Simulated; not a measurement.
# Quasiparticle gap of WS2/WS2/WS2 (multilayer of trigonal-prismatic sheets)

Wanted: the gap of WS2/WS2/WS2 (multilayer of trigonal-prismatic sheets) with a many-body correction, and the time that it takes.

Method: PBE, then G0W0 on it, plane waves, PAW.

Most raw output is cut from this account.

## 1. The starting structure

The cell holds 9 atoms: 3 W and 6 S. Its edges and angles: a = 3.185 Å, b = 3.185 Å, c = 58.000 Å, α = 90.0°, β = 90.0°, γ = 120.0°. Regions: layer 1 (WS2), 3 atoms (1 W and 2 S); layer 2 (WS2), 3 atoms (1 W and 2 S); layer 3 (WS2), 3 atoms (1 W and 2 S). Vacuum lies along c.

The start is a generated structure, not a measured one. At the settings of the band run the largest force is still 0.12 eV/Å. Spin-orbit coupling is left out unless a step names it. The default PAW set here is soft_2. Its files were made with PBE. The Coulomb interaction is cut off across the vacuum.

## 2. Relaxing the structure

The structure is relaxed first.

This step: DFT, PBE-D3(BJ), plane waves, PAW.

input.yaml

```yaml
crystal:
  lattice:
    - [3.185, 0.0, 0.0]
    - [-1.5925, 2.7582909111, 0.0]
    - [0.0, 0.0, 58.0]
  atoms:
    - { symbol: W, position: [0.3333333333, 0.6666666667, 0.394137931] }
    - { symbol: S, position: [0.6666666667, 0.3333333333, 0.4212068966] }
    - { symbol: S, position: [0.6666666667, 0.3333333333, 0.3670689656] }
    - { symbol: W, position: [0.6666666667, 0.3333333333, 0.5] }
    - { symbol: S, position: [0.3333333333, 0.6666666667, 0.5270689655] }
    - { symbol: S, position: [0.3333333333, 0.6666666667, 0.4729310345] }
    - { symbol: W, position: [0.3333333333, 0.6666666667, 0.605862069] }
    - { symbol: S, position: [0.6666666667, 0.3333333333, 0.6329310344] }
    - { symbol: S, position: [0.6666666667, 0.3333333333, 0.5787931034] }
  periodic: [true, true, false]
kpoints:
  mp_grid: { grid: [9, 9, 1] }
hamiltonian:
  xc: pbe
  dispersion: d3bj
scf:
  occupations: { method: fermi_dirac, width: 0.02 }
relax:
  f_tol: 0.01
  max_steps: 100
  cell: {}
```

Launch:

```bash
dft run input.yaml --threads 3 --pin off --max-ram 92160MiB --backend cuda --events-out ev --progress --plain --runs-dir out --devices 1 --max-vram 13GiB
```

Elapsed: 19 s, on 1 × NVIDIA H100 80GB HBM3 (shared by 6 runs) with 3 threads of AMD EPYC 7R13 (Zen 3), shared host; peak memory 1.1 GiB; 37 s of CPU time.

Relaxation path:

```
step  energy less that of the first step (eV)  largest force component (eV/Å)  volume (Å³)
   1                                   0.0000                          0.0879       509.54
   2                                   0.0150                          0.2399       489.72
   3                                  -0.0288                          0.0333       500.44
   4                                  -0.0293                          0.0180       500.27
   5                                  -0.0293                          0.0089       500.26
  6*                                  -0.0288                          0.0089       500.26
```

Relaxation steps marked * repeat the geometry before them on a plane-wave basis chosen anew for their cell, so energy and pressure can jump there. Relaxation step 2 was tried and not accepted.

The run keeps the 12 symmetry operations that it works with, so distortions that break them were not tested.

```
cell as run  before  after  change
      a (Å)   3.185  3.156  -0.9 %
      b (Å)   3.185  3.156  -0.9 %
```

The atoms that moved most (Å, along periodic axes as changes of fractional coordinates times the final cell, across vacuum about the mean position):

```
atom     dx     dy      dz  length
  S9  0.000  0.000  -0.066   0.066
  S2  0.000  0.000   0.066   0.066
  W7  0.000  0.000  -0.061   0.061
  W1  0.000  0.000   0.061   0.061
  S8  0.000  0.000  -0.055   0.055
  S3  0.000  0.000   0.055   0.055
```

The program's warnings for this run: band table not solved further.

## 3. Bands along the symmetry lines

Levels along a band path and on the mesh show where this functional puts the band edges.

This step: DFT, PBE, plane waves, PAW.

The cell differs from the one that the last finished run ended in (c 58.000 → 53.800 Å).

input.yaml

```yaml
crystal:
  lattice:
    - [3.1558784816, 0.0, 0.0]
    - [-1.5779392408, 2.7330709363, 0.0]
    - [0.0, 0.0, 53.8]
  atoms:
    - { symbol: W, position: [0.3333333333, 0.6666666667, 0.3870100169] }
    - { symbol: S, position: [0.6666666667, 0.3333333333, 0.4162776184] }
    - { symbol: S, position: [0.6666666667, 0.3333333333, 0.3577055322] }
    - { symbol: W, position: [0.6666666667, 0.3333333333, 0.5] }
    - { symbol: S, position: [0.3333333333, 0.6666666667, 0.5292536339] }
    - { symbol: S, position: [0.3333333333, 0.6666666667, 0.4707463661] }
    - { symbol: W, position: [0.3333333333, 0.6666666667, 0.6129899831] }
    - { symbol: S, position: [0.6666666667, 0.3333333333, 0.6422944678] }
    - { symbol: S, position: [0.6666666667, 0.3333333333, 0.5837223816] }
  periodic: [true, true, false]
kpoints:
  mp_grid: { grid: [9, 9, 1] }
  band_path:
    path:
      - [0, 0, 0]
      - [0.5, 0, 0]
      - [0.3333333333333, 0.3333333333333, 0]
      - [0, 0, 0]
    npoints: 10
hamiltonian:
  xc: pbe
scf:
  occupations: { method: fermi_dirac, width: 0.02 }
  n_extra_bands: 7
output:
  eigenvalues: true
  forces: true
  stress: true
  write_density: true
  write_potential: true
  elf: true
  volumetric_format: npy
```

It took 12 s on 1 × NVIDIA H100 80GB HBM3 (shared by 6 runs) with 3 threads; peak memory 1.1 GiB; 22 s of CPU time.

Numbers from this step:

```
filled bands                    : 39
gap                             : 1.134 eV
valence top at                  : Γ
conduction bottom at            : k = (0.167, 0.167, 0.000)
least direct gap                : 1.852 eV
cell height                     : 53.80 Å
thickness between outer atoms   : 15.31 Å
ionisation potential (top face) : 5.134 eV
electron affinity (top face)    : 4.000 eV
```

Over mesh and path the gap is 1.134 eV, from k = Γ to k = (0.167, 0.167, 0.000). The least direct gap found is 1.852 eV, at k = (0.333, 0.333, 0.000). On the 9×9×1 mesh alone the same run gives 1.236 eV, so that mesh misses an edge of PBE: 1.236 − 1.134 = +0.102 eV.

The electronic bands at the labelled points (eV, zero at the top of the highest nominally filled band):

```
  point  band 36  band 37  band 38  band 39  band 40  band 41  band 42  band 43
      Γ    -1.90    -0.97    -0.37     0.00     2.36     2.36     2.36     2.36
halfway    -1.95    -1.53    -1.45    -1.42     1.51     1.79     1.92     2.02
      M    -1.70    -1.61    -1.52    -1.46     2.39     2.41     2.42     2.70
halfway    -2.59    -1.11    -0.99    -0.91     2.03     2.08     2.11     2.79
      K    -2.90    -0.66    -0.57    -0.49     1.36     1.38     1.38     2.22
halfway    -1.85    -1.46    -1.44    -1.43     1.13     1.44     1.77     2.17
      Γ    -1.90    -0.97    -0.37     0.00     2.36     2.36     2.36     2.36
```

Electrostatic potential energy in the ca plane at fractional y = 0.333, with atoms of S and W within 0.2 Å of it. With pseudopotentials it is smooth inside the atoms' cores, unlike the true potential.

Ten even steps from '0' (-47 eV) to '9' (0 eV), each cell a mean:
```
99999999999999999974467877764479999998752136
99999999999999999831116888611138999998610003
99999999999999999722205888502227999998500002
99999999999999999841026888620138999998610004
99999999999999999975567777765579999988753247
99999999999999999999887656788999999877887788
99999999999999999999987545789999999877888888
99999999999999999998887656788899999887887778
```
Columns run along c (16.0 Å, from fractional 0.22 to 0.52 of the cell; values clipped at the 3rd and 97th percentile), rows up along a (3.2 Å). Atoms in or near the plane, at fractional coordinates: S at (0.42, 0.67), S at (0.36, 0.67), W at (0.50, 0.67).

Valence density in the ca plane at fractional y = 0.333, with atoms of S and W within 0.2 Å of it. It is the smooth field of the valence electrons, not physical close to the nuclei.

Values in e/Å³, 5 rows by 16 columns, each cell a mean:
```
0.0 0.0 0.0 0.0 0.0 0.0 0.4 0.9 0.4 0.5 0.9 0.3 0.1 0.3 1.8 1.8
0.0 0.0 0.0 0.0 0.0 0.0 0.7 0.7 0.5 0.6 0.7 0.6 0.1 0.2 3.5 3.5
0.0 0.0 0.0 0.0 0.0 0.0 0.4 0.9 0.5 0.5 0.9 0.3 0.1 0.3 1.9 1.9
0.0 0.0 0.0 0.0 0.0 0.0 0.1 0.3 0.6 0.5 0.3 0.1 0.2 0.5 0.4 0.4
0.0 0.0 0.0 0.0 0.0 0.0 0.1 0.3 0.6 0.5 0.3 0.1 0.2 0.5 0.4 0.4
```
Columns run along c (16.0 Å, from fractional 0.22 to 0.52 of the cell), rows up along a (3.2 Å). Atoms in or near the plane, at fractional coordinates: S at (0.42, 0.67), S at (0.36, 0.67), W at (0.50, 0.67).

## 4. G0W0 on the 9×9×1 mesh

G0W0 replaces the xc potential by a self-energy built once from the orbitals of the start. Levels are corrected in the window of bands that the input names, at points of the mesh.

This step: G0W0 on PBE, plane waves, PAW.

input.yaml, the sections that differ from step 3:

```yaml
kpoints:
  mp_grid: { grid: [9, 9, 1] }
scf:
  occupations: { method: fixed }
  convergence: { dr2_threshold: 1.0e-10 }
gw:
  n_empty_bands: 617
  ecut_chi: 70.0
  qp_bands: [v3, c3]
  qp_kpoints: band_edges
  screening: { model: contour_deformation }
# crystal, hamiltonian: as in step 3
# output: removed
```

Run time: 2.9 min. Hardware: 1 × NVIDIA H100 80GB HBM3 (shared by 6 runs) with 3 threads; peak memory 3.4 GiB; 5.2 min of CPU time.

Numbers from this step:

```
bands summed                                    : 656
plane waves in the screening matrix             : 601
q-points in the mesh                            : 81
G0W0 gap over the corrected points              : 1.722 eV
k of the valence top                            : 0, 0, 0
k of the conduction bottom                      : 0.1111, 0.2222, 0
starting gap on the mesh                        : 1.236 eV
Z at the valence top                            : 0.7543
Z at the conduction bottom                      : 0.7604
least direct G0W0 gap over the corrected points : 2.436 eV
```

Over 9 of 12 irreducible mesh points the G0W0 gap is 1.722 eV, from k = Γ to k = (0.111, 0.222, 0.000). The PBE gap of this run on the mesh is 1.236 eV. The two states that bound the G0W0 gap lie that far apart at the start, so the correction of the gap is 1.722 − 1.236 = +0.486 eV. The program's warnings for this run: eigensolver not converged.

Labels follow the order of the start: v1 is the top filled band, c1 the lowest empty one; levels that stay degenerate share a row, the window can cut a multiplet, doubted levels are not marked in this list, bands outside the window were not corrected, and the list may be a part of the corrected levels. Levels before and after the correction, in eV, zero at the valence-band top of each column:

```
           conduction bottom  valence top
Kohn-Sham               1.24         0.00
     G0W0               1.72         0.00
```

```
                        level  occupation  energy (eV)
Kohn-Sham                Γ v3           2       -0.968
Kohn-Sham                Γ v2           2       -0.368
Kohn-Sham                Γ v1           2        0.000
Kohn-Sham             Γ c1-c2           0        2.357
Kohn-Sham                Γ c3           0        2.365
Kohn-Sham  (0.111 0.222 0) v3           2       -1.529
Kohn-Sham  (0.111 0.222 0) v2           2       -1.486
Kohn-Sham  (0.111 0.222 0) v1           2       -1.467
Kohn-Sham  (0.111 0.222 0) c1           0        1.236
Kohn-Sham  (0.111 0.222 0) c2           0        1.525
Kohn-Sham  (0.111 0.222 0) c3           0        1.832
     G0W0                Γ v3           2       -1.100
     G0W0                Γ v2           2       -0.438
     G0W0                Γ v1           2        0.000
     G0W0             Γ c1-c2           0        3.003
     G0W0                Γ c3           0        3.016
     G0W0  (0.111 0.222 0) v3           2       -1.617
     G0W0  (0.111 0.222 0) v2           2       -1.584
     G0W0  (0.111 0.222 0) v1           2       -1.554
     G0W0  (0.111 0.222 0) c1           0        1.722
     G0W0  (0.111 0.222 0) c2           0        2.061
     G0W0  (0.111 0.222 0) c3           0        2.403
```

The parts of the quasiparticle energy for the two states that bound the G0W0 gap, in eV on the run's own scale (QP = start + Σx + Σc − Vxc, with Σc at the quasiparticle energy):

```
             edge                      k  band   start       Σx      Σc      Vxc      Z      QP
      valence top                      Γ    39  −5.134  −19.318   0.708  −18.598  0.754  −5.146
conduction bottom  (0.111, 0.222, 0.000)    40  −3.898  −13.321  −3.527  −17.322  0.760  −3.424
```

## 5. Spin-orbit coupling

This run has two-component orbitals with spin-orbit coupling.

This step: DFT, PBE with spin-orbit coupling, plane waves, PAW.

input.yaml, the sections that differ from step 4:

```yaml
kpoints:
  mp_grid: { grid: [9, 9, 1] }
  band_path:
    path:
      - [0.0, 0.0, 0.0]
      - [0.5, 0.0, 0.0]
      - [0.3333333333, 0.3333333333, 0.0]
      - [0.1666666667, 0.1666666667, 0.0]
    npoints: 1
scf:
  occupations: { method: fermi_dirac, width: 0.02 }
  n_extra_bands: 14
magnetization:
  noncollinear: true
  spin_orbit: true
output:
  eigenvalues: true
  forces: true
  stress: true
  write_density: true
  write_potential: true
  elf: true
  volumetric_format: npy
# crystal, hamiltonian: as in step 4
# gw: removed
```

The job ended after 11 s (1 × NVIDIA H100 80GB HBM3 (shared by 6 runs) with 3 threads; peak memory 1.5 GiB; 19 s of CPU time).

Numbers from this step:

```
gap                             : 1.079 eV
valence top at                  : Γ
conduction bottom at            : k = (0.167, 0.167, 0.000)
least direct gap                : 1.643 eV
cell height                     : 53.80 Å
thickness between outer atoms   : 15.31 Å
ionisation potential (top face) : 5.114 eV
electron affinity (top face)    : 4.035 eV
```

Over mesh and listed points the gap is 1.079 eV, from k = Γ to k = (0.167, 0.167, 0.000). The least direct gap found is 1.643 eV, at k = (0.333, 0.333, 0.000). On the 9×9×1 mesh alone the same run gives 1.181 eV, so that mesh misses an edge of PBE+SOC: 1.181 − 1.079 = +0.102 eV. PBE+SOC against PBE: 1.079 − 1.134 = −0.055 eV, with the same mesh, set of files (read in its fully relativistic form for the spin-orbit run) and cutoff, and both edges at the same k points. The spin-orbit run sees mesh and listed points alone, so its gap is an upper bound: the coupling can move an edge off these points, the more so as this crystal has no centre of inversion, and the change over the zone, its sign included where it is small, is not known. The program's warnings for this run: xc potential rough in thin density.

## 6. Side by side

Each gap is the least one over the points named; times are wall times on shared hosts, not benchmarks. A G0W0 time includes the run's own self-consistent start. Runs with listed points see these and the mesh alone, so an edge that moves elsewhere is missed. Rows marked * are further runs, not shown as steps, whose inputs differ from the G0W0 step on the same start in the columns given; solver thresholds can differ too.

```
    level   mesh       files, cutoff  bands summed, screening                           points  gap (eV)  valence top      conduction bottom  least direct gap (eV)     time
      PBE  9×9×1  soft_2 PAW, 420 eV                        -                    mesh and path     1.134            Γ  (0.167, 0.167, 0.000)                  1.852     12 s
  PBE+SOC  9×9×1  soft_2 PAW, 420 eV                        -           mesh and listed points     1.079            Γ  (0.167, 0.167, 0.000)                  1.643     11 s
G0W0@PBE*  9×9×1  soft_2 PAW, 420 eV               285, 38 eV  9 of 12 irreducible mesh points     1.675            Γ  (0.111, 0.222, 0.000)                  2.462     49 s
 G0W0@PBE  9×9×1  soft_2 PAW, 420 eV               656, 70 eV  9 of 12 irreducible mesh points     1.722            Γ  (0.111, 0.222, 0.000)                  2.436  2.9 min
```

## 7. What came out

- PBE gap over mesh and path: 1.134 eV, from k = Γ to k = (0.167, 0.167, 0.000)
- G0W0@PBE gap over 9 of 12 irreducible mesh points: 1.722 eV, from k = Γ to k = (0.111, 0.222, 0.000)
- PBE+SOC gap over mesh and listed points: 1.079 eV
- GW settings: 9×9×1 mesh, 617 empty bands, screening to 70 eV
- known limits: finite bands, screening cutoff and k mesh; no spin-orbit coupling in G0W0; screening cutoff under 40 eV in some runs

Over 9 of 12 irreducible mesh points the G0W0 gap is 1.722 eV, from k = Γ to k = (0.111, 0.222, 0.000). The PBE gap of this run on the mesh is 1.236 eV. The two states that bound the G0W0 gap lie that far apart at the start, so the correction of the gap is 1.722 − 1.236 = +0.486 eV. The valence state moves by −5.146 − (−5.134) = −0.012 eV and the conduction state by −3.424 − (−3.898) = +0.474 eV, on the run's own scale; with 285 bands the edge states move by +0.337 and +0.776 eV, so the split between the edges depends on the bands and cutoff. Over mesh and path, PBE puts the conduction bottom at k = (0.167, 0.167, 0.000), where no G0W0 correction was computed. The G0W0 gap over the whole zone is therefore not known from this run; at its settings it can only be equal to or under the 1.722 eV found, and no correction is carried over from another point. For the start itself the gap is 1.134 eV over mesh and path and 1.236 eV on the mesh of the G0W0 run. From 285 bands and 38 eV to 656 bands and 70 eV the gap moves by 1.722 − 1.675 = +0.047 eV; bands and screening cutoff rise together, so their parts are not told apart. Two runs can't test a law of convergence, so the limit is not known. PBE+SOC against PBE: 1.079 − 1.134 = −0.055 eV, with the same mesh, set of files (read in its fully relativistic form for the spin-orbit run) and cutoff, and both edges at the same k points. The spin-orbit run sees mesh and listed points alone, so its gap is an upper bound: the coupling can move an edge off these points, the more so as this crystal has no centre of inversion, and the change over the zone, its sign included where it is small, is not known. What spin-orbit coupling does to the G0W0 levels was not computed, so no sum with the G0W0 gap is formed. For the G0W0 step: the program's warnings for this run: eigensolver not converged. The G0W0 runs are scalar-relativistic. No pair of G0W0 runs that differ in the mesh alone is shown (9×9×1 is a supercell whose nearest images lie 28 Å apart), so the error from the mesh is not known here. G0W0 is shown with one set of atomic data (soft_2 PAW), so the error from the files is not known here. A screening cutoff under 40 eV is crude: G0W0@PBE with 285 bands at 38 eV.

[Paths, hosts, dates, memory and timing lines, banners, echoed tables and standing remarks are left out of the program output.]

[Logs are printed without paths, hosts, clocks, repeated set-up lines and the standing remarks that a program may print on its own settings, such as how far it seeks lower states.]

[Runs of the session that timed out or met a known fault of the program may be left out.]

[Cells called generated may have been cut or substituted from an entry of the Crystallography Open Database or the Materials Project.]

[Hosts, paths, dates, database ids (printed as entryN), source tags and the programs' standing remarks are cut or masked in the printed files.]
